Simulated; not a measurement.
## Simulated STM of Fe(100)-(2x1)-Au surface alloy

The cell holds 10 atoms: 9 Fe and 1 Au. Its edges and angles: a = 5.740 Å, b = 2.870 Å, c = 23.104 Å, α = 90.0°, β = 90.0°, γ = 90.0°. Vacuum lies along c.

* method: plane-wave DFT, PBE, built-in PAW; Tersoff-Hamann images (and 1 further level or step)
* program: unnamed code
* settings of one run: cutoff 420 eV, 10×20×1 k-mesh, Fermi-Dirac occupations, smearing width 0.05 eV, collinear spin, surface Fe(100)-(2x1)-Au surface alloy, biases (-0.05, -0.4, -1.2, 0.05, 0.4, 1.2) V, heights (3.5) Å, starting moments 2.5 2.5 2.5 2.5 2.5 2.5 2.5 2.5 2.5 0 μB
* cost: 4 runs, 17 min in all on 4 threads of Arm Neoverse V1, shared host (the runs of this entry)
* notes: The run is spin-polarised, with a total moment of 24.19 μB a cell (absolute 25.27). The program’s warnings: moment headroom below auto and xc potential rough in thin density. Windows of 0.1 eV or less hold few states of the mesh, so their images are sensitive to sampling. The in-plane cell was held at the value typed in, not relaxed. Spin-orbit coupling is left out, which matters for the bands of elements this heavy.
* work function: 4.51 eV
* filled states, sample bias -0.05 V, setpoint the mean density at 3.5 Å: corrugation 0.62 Å, highest over Au
* filled states, sample bias -0.4 V, setpoint the mean density at 3.5 Å: corrugation 0.56 Å, highest over Au
* filled states, sample bias -1.2 V, setpoint the mean density at 3.5 Å: corrugation 0.40 Å, highest over Au
* empty states, sample bias +0.05 V, setpoint the mean density at 3.5 Å: corrugation 0.59 Å, highest over Au
* empty states, sample bias +0.4 V, setpoint the mean density at 3.5 Å: corrugation 0.28 Å, highest over Au
* empty states, sample bias +1.2 V, setpoint the mean density at 3.5 Å: corrugation 0.084 Å, highest over Au

The bright spots lie over Au in the filled states and over Au in the empty states, with corrugations from 0.084 to 0.62 Å. Between 3 and 5 Å the density falls as exp(−2κz) with κ from 1.04 to 1.19 Å⁻¹, so the current drops by a factor of 8.0 to 11 per ångström.

[Hosts, paths, dates, database ids (printed as entryN), source tags and the programs' standing remarks are cut or masked in the printed files.]
